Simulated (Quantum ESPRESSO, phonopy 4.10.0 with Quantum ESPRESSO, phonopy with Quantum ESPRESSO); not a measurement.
# WSe2, 2 layers: zone-centre modes from displaced atoms, part 2 of 2

Is this structure of WSe2, 2 layers stable at the zone centre?

Quantum ESPRESSO 7.5; DFT PBEsol+D3(BJ), plane waves, GBRV ultrasoft pseudopotentials (first level; the others are named where they enter).

So far. Step 4 (From forces to phonons, Quantum ESPRESSO PBEsol+D3(BJ) …): The lowest optical mode at Γ lies at 23 cm⁻¹. The 3 lowest optical modes, in which whole layers slide or breathe, lie at 23 and 37 cm⁻¹.

## 7. Force constants by phonopy, Quantum ESPRESSO PBEsol+D2 (own cell)

Level of this step: DFT PBEsol+D2, plane waves, GBRV ultrasoft pseudopotentials (phonopy 4.10.0 with Quantum ESPRESSO).

Input file phonons.py:

```python
import numpy as np
import phonopy

ph = phonopy.load('phonopy_disp.yaml', produce_fc=False, is_nac=False)
f = np.load('forces.npy')
ph.forces = f - f.mean(axis=1, keepdims=True)
ph.produce_force_constants()
ph.symmetrize_force_constants()
ph.run_qpoints([[0, 0, 0]])
print('THz', np.round(ph.qpoints.frequencies[0], 3))
ph.set_irreps([0, 0, 0], degeneracy_tolerance=0.05)
ph.show_irreps()
```

Command:

```console
python phonons.py
```

The log of the run:

```text
THz [-0.     0.     0.     0.644  0.644  1.052  5.193  5.193  5.237  5.237
  7.4    7.4    7.405  7.405  7.467  7.593  9.273  9.335]

-------------------------------
  Irreducible representations
-------------------------------
q-point: [0. 0. 0.]
Point group: -3m
Point group at q-point: -3m

Original rotation matrices:

     1         2         3         4         5         6
 --------  --------  --------  --------  --------  --------
  1  0  0  -1  0  0   0 -1  0   0  1  0  -1  1  0   1 -1  0
  0  1  0   0 -1  0   1 -1  0  -1  1  0  -1  0  0   1  0  0
  0  0  1   0  0 -1   0  0  1   0  0 -1   0  0  1   0  0 -1

     7         8         9        10        11        12
 --------  --------  --------  --------  --------  --------
  0  1  0   0 -1  0   1 -1  0  -1  1  0  -1  0  0   1  0  0
  1  0  0  -1  0  0   0 -1  0   0  1  0  -1  1  0   1 -1  0
  0  0 -1   0  0  1   0  0 -1   0  0  1   0  0 -1   0  0  1

Transformation matrix:

 1.000  0.000  0.000
 0.000  1.000  0.000
 0.000  0.000  1.000

Rotation matrices after transformation matrix:

     E         i        C3        S6        C3        S6
 --------  --------  --------  --------  --------  --------
  1  0  0  -1  0  0   0 -1  0   0  1  0  -1  1  0   1 -1  0
  0  1  0   0 -1  0   1 -1  0  -1  1  0  -1  0  0   1  0  0
  0  0  1   0  0 -1   0  0  1   0  0 -1   0  0  1   0  0 -1

    C2'       sgd       C2'       sgd       C2'       sgd
 --------  --------  --------  --------  --------  --------
  0  1  0   0 -1  0   1 -1  0  -1  1  0  -1  0  0   1  0  0
  1  0  0  -1  0  0   0 -1  0   0  1  0  -1  1  0   1 -1  0
  0  0 -1   0  0  1   0  0 -1   0  0  1   0  0 -1   0  0  1

Character table:

  1 (  -0.000): Not found. Try adjusting tolerance value in IRREPS.
    ( 3,   0.0) ( 3, 180.0) ( 0,   0.0) ( 0,   0.0) ( 0,   0.0) ( 0,   0.0)
    ( 1, 180.0) ( 1,   0.0) ( 1, 180.0) ( 1,   0.0) ( 1, 180.0) ( 1,   0.0)

  4 (   0.644): Eg
    ( 2,   0.0) ( 2,   0.0) ( 1, 180.0) ( 1, 180.0) ( 1, 180.0) ( 1, 180.0)
    ( 0,   0.0) ( 0,   0.0) ( 0,   0.0) ( 0,   0.0) ( 0,   0.0) ( 0,   0.0)

  6 (   1.052): A1g
    ( 1,   0.0) ( 1,   0.0) ( 1,   0.0) ( 1,   0.0) ( 1,   0.0) ( 1,   0.0)
    ( 1,   0.0) ( 1,   0.0) ( 1,   0.0) ( 1,   0.0) ( 1,   0.0) ( 1,   0.0)

  7 (   5.193): Not found. Try adjusting tolerance value in IRREPS.
    ( 4,   0.0) ( 0,   0.0) ( 2, 180.0) ( 0,   0.0) ( 2, 180.0) ( 0,   0.0)
    ( 0,   0.0) ( 0,   0.0) ( 0,   0.0) ( 0,   0.0) ( 0,   0.0) ( 0,   0.0)

 11 (   7.400): Not found. Try adjusting tolerance value in IRREPS.
    ( 4,   0.0) ( 0,   0.0) ( 2, 180.0) ( 0,   0.0) ( 2, 180.0) ( 0,   0.0)
    ( 0,   0.0) ( 0,   0.0) ( 0,   0.0) ( 0,   0.0) ( 0,   0.0) ( 0,   0.0)

 15 (   7.467): A2u
    ( 1,   0.0) ( 1, 180.0) ( 1,   0.0) ( 1, 180.0) ( 1,   0.0) ( 1, 180.0)
    ( 1, 180.0) ( 1,   0.0) ( 1, 180.0) ( 1,   0.0) ( 1, 180.0) ( 1,   0.0)

 16 (   7.593): A1g
    ( 1,   0.0) ( 1,   0.0) ( 1,   0.0) ( 1,   0.0) ( 1,   0.0) ( 1,   0.0)
    ( 1,   0.0) ( 1,   0.0) ( 1,   0.0) ( 1,   0.0) ( 1,   0.0) ( 1,   0.0)

 17 (   9.273): A2u
    ( 1,   0.0) ( 1, 180.0) ( 1,   0.0) ( 1, 180.0) ( 1,   0.0) ( 1, 180.0)
    ( 1, 180.0) ( 1,   0.0) ( 1, 180.0) ( 1,   0.0) ( 1, 180.0) ( 1,   0.0)

 18 (   9.335): A1g
    ( 1,   0.0) ( 1,   0.0) ( 1,   0.0) ( 1,   0.0) ( 1,   0.0) ( 1,   0.0)
    ( 1,   0.0) ( 1,   0.0) ( 1,   0.0) ( 1,   0.0) ( 1,   0.0) ( 1,   0.0)
```

Worked out from the results:

```
highest optical zone-centre mode (no LO-TO term) : 311.4 cm⁻¹
lowest optical zone-centre mode                  : 21.49 cm⁻¹
```

No LO-TO term; unit eigenvectors of the mass-weighted matrix. Modes at Γ, with each element's share of the kinetic energy:

| mode | frequency (cm⁻¹) | W % | Se % |
| --- | --- | --- | --- |
| 1 | 0.0 | 54 | 46 |
| 2 | 0.0 | 54 | 46 |
| 3 | 0.0 | 54 | 46 |
| 4 | 21.5 | 54 | 46 |
| 5 | 21.5 | 54 | 46 |
| 6 | 35.1 | 55 | 45 |
| 7 | 173.2 | 0 | 100 |
| 8 | 173.2 | 0 | 100 |
| 9 | 174.7 | 0 | 100 |
| 10 | 174.7 | 0 | 100 |
| 11 | 246.8 | 46 | 54 |
| 12 | 246.8 | 46 | 54 |
| 13 | 247.0 | 46 | 54 |
| 14 | 247.0 | 46 | 54 |
| 15 | 249.1 | 0 | 100 |
| 16 | 253.3 | 0 | 100 |
| 17 | 309.3 | 46 | 54 |
| 18 | 311.4 | 45 | 55 |

The highest optical mode goes from 312.9 cm⁻¹ in the first level to 311.4 cm⁻¹, in a cell 2.2 % larger. The 3 lowest optical modes, in which whole layers slide or breathe, lie at 21 and 35 cm⁻¹.

## 8. Side by side: Quantum ESPRESSO PBEsol+D3(BJ) GBRV ultrasoft 40 (own cell) and Quantum ESPRESSO PBEsol+D2 GBRV ultrasoft 40 (own cell)

Modes are matched by rank at each shared wavevector, so modes of unlike symmetry can be paired where their order differs.

Worked out from the results:

```
root-mean-square difference : 1.93 cm⁻¹
largest difference          : 2.56 cm⁻¹
```

The 12 of 15 modes that differ most. Frequencies side by side:

| q (reciprocal lattice) | mode | Quantum ESPRESSO PBEsol+D3(BJ) GBRV ultrasoft 40 (own cell) (cm⁻¹) | Quantum ESPRESSO PBEsol+D2 GBRV ultrasoft 40 (own cell) (cm⁻¹) |
| --- | --- | --- | --- |
| 0 0 0 | 6 | 36.99 | 35.08 |
| 0 0 0 | 7 | 175.1 | 173.2 |
| 0 0 0 | 8 | 175.1 | 173.2 |
| 0 0 0 | 9 | 176.8 | 174.7 |
| 0 0 0 | 10 | 176.8 | 174.7 |
| 0 0 0 | 11 | 249.2 | 246.8 |
| 0 0 0 | 12 | 249.2 | 246.8 |
| 0 0 0 | 13 | 249.4 | 247 |
| 0 0 0 | 14 | 249.4 | 247 |
| 0 0 0 | 15 | 250.4 | 249.1 |
| 0 0 0 | 17 | 311.9 | 309.3 |
| 0 0 0 | 18 | 312.9 | 311.4 |

The largest difference on the solved modes is 2.6 cm⁻¹, 0.82 % of the first level's highest frequency.

## 9. The ladder

Results and cost are set side by side.

Optical modes at the zone centre, no LO-TO term; the CPU times of displaced-cell rows hold their relaxation where they had one. Levels:

| level | volume (Å³/atom) | highest (cm⁻¹) | median (cm⁻¹) | lowest optical (cm⁻¹) | imaginary modes | CPU time (s) |
| --- | --- | --- | --- | --- | --- | --- |
| Quantum ESPRESSO PBEsol+D3(BJ) GBRV ultrasoft 40 (own cell) | 37.63 | 312.9 | 249.2 | 22.6 | 0 | 4706 |
| Quantum ESPRESSO PBEsol+D2 GBRV ultrasoft 40 (own cell) | 38.44 | 311.4 | 246.8 | 21.5 | 0 | 4738 |

The highest mode spans 311.4 to 312.9 cm⁻¹ over the rows.

## 10. Results

- space group after relaxation: P-3m1
- highest and lowest optical mode, Quantum ESPRESSO PBEsol+D3(BJ) GBRV ultrasoft 40 (own cell): 313 and 23 cm⁻¹
- highest and lowest optical mode, Quantum ESPRESSO PBEsol+D2 GBRV ultrasoft 40 (own cell): 311 and 22 cm⁻¹
- highest optical zone-centre mode (no LO-TO term) (first level): 312.9 cm⁻¹

With Quantum ESPRESSO PBEsol+D3(BJ) the optical modes of WSe2 at the zone centre run from 23 to 313 cm⁻¹, so it is stable at Γ. Each in its own relaxed cell, Quantum ESPRESSO PBEsol+D2 GBRV ultrasoft 40 misses Quantum ESPRESSO PBEsol+D3(BJ) GBRV ultrasoft 40 by 0.62 % of its highest frequency (root mean square). The rigid-layer modes lie at 23 and 37 cm⁻¹ with PBEsol+D3(BJ); 21 and 35 cm⁻¹ with PBEsol+D2. For D2 with PBEsol, pw.x's default scale, that of PBE, was used. Where modes are paired by rank, a crossing of modes can hide larger changes than these shares show. No row of the table has an imaginary mode at the zone centre; other wavevectors were not solved. These are harmonic frequencies at zero temperature: anharmonic shifts and linewidths and thermal expansion are left out. Spin-orbit coupling is left out, which can matter for the heavy elements here. The sheet is repeated along c with vacuum between and no cut of the Coulomb interaction. The slab follows the bulk's usual stacking. Volumes include the vacuum, so their changes are changes of area.

Measured cost of this study's runs, whether or not they are used above (Quantum ESPRESSO, WSe2, 6 atoms, k-mesh 9×9×1), all on 4 threads of Arm Neoverse V2, shared host:

| run | level | supercell | wall time |
| --- | --- | --- | --- |
| relax cell and atoms | PBEsol+D3(BJ) | – | 13 min |
| forces on displaced supercells | PBEsol+D3(BJ) | 1×1×1 | 7 min |
| forces on displaced supercells | PBEsol+D2 | 1×1×1 | 7.1 min |

[Host names and launcher messages were left out of these logs when they were recorded.]

[Logs are printed without paths, hosts, clocks, repeated set-up lines and the standing remarks that a program may print on its own settings, such as how far it seeks lower states.]

[Hosts, paths, dates, database ids (printed as entryN), source tags and the programs' standing remarks are cut or masked in the printed files.]
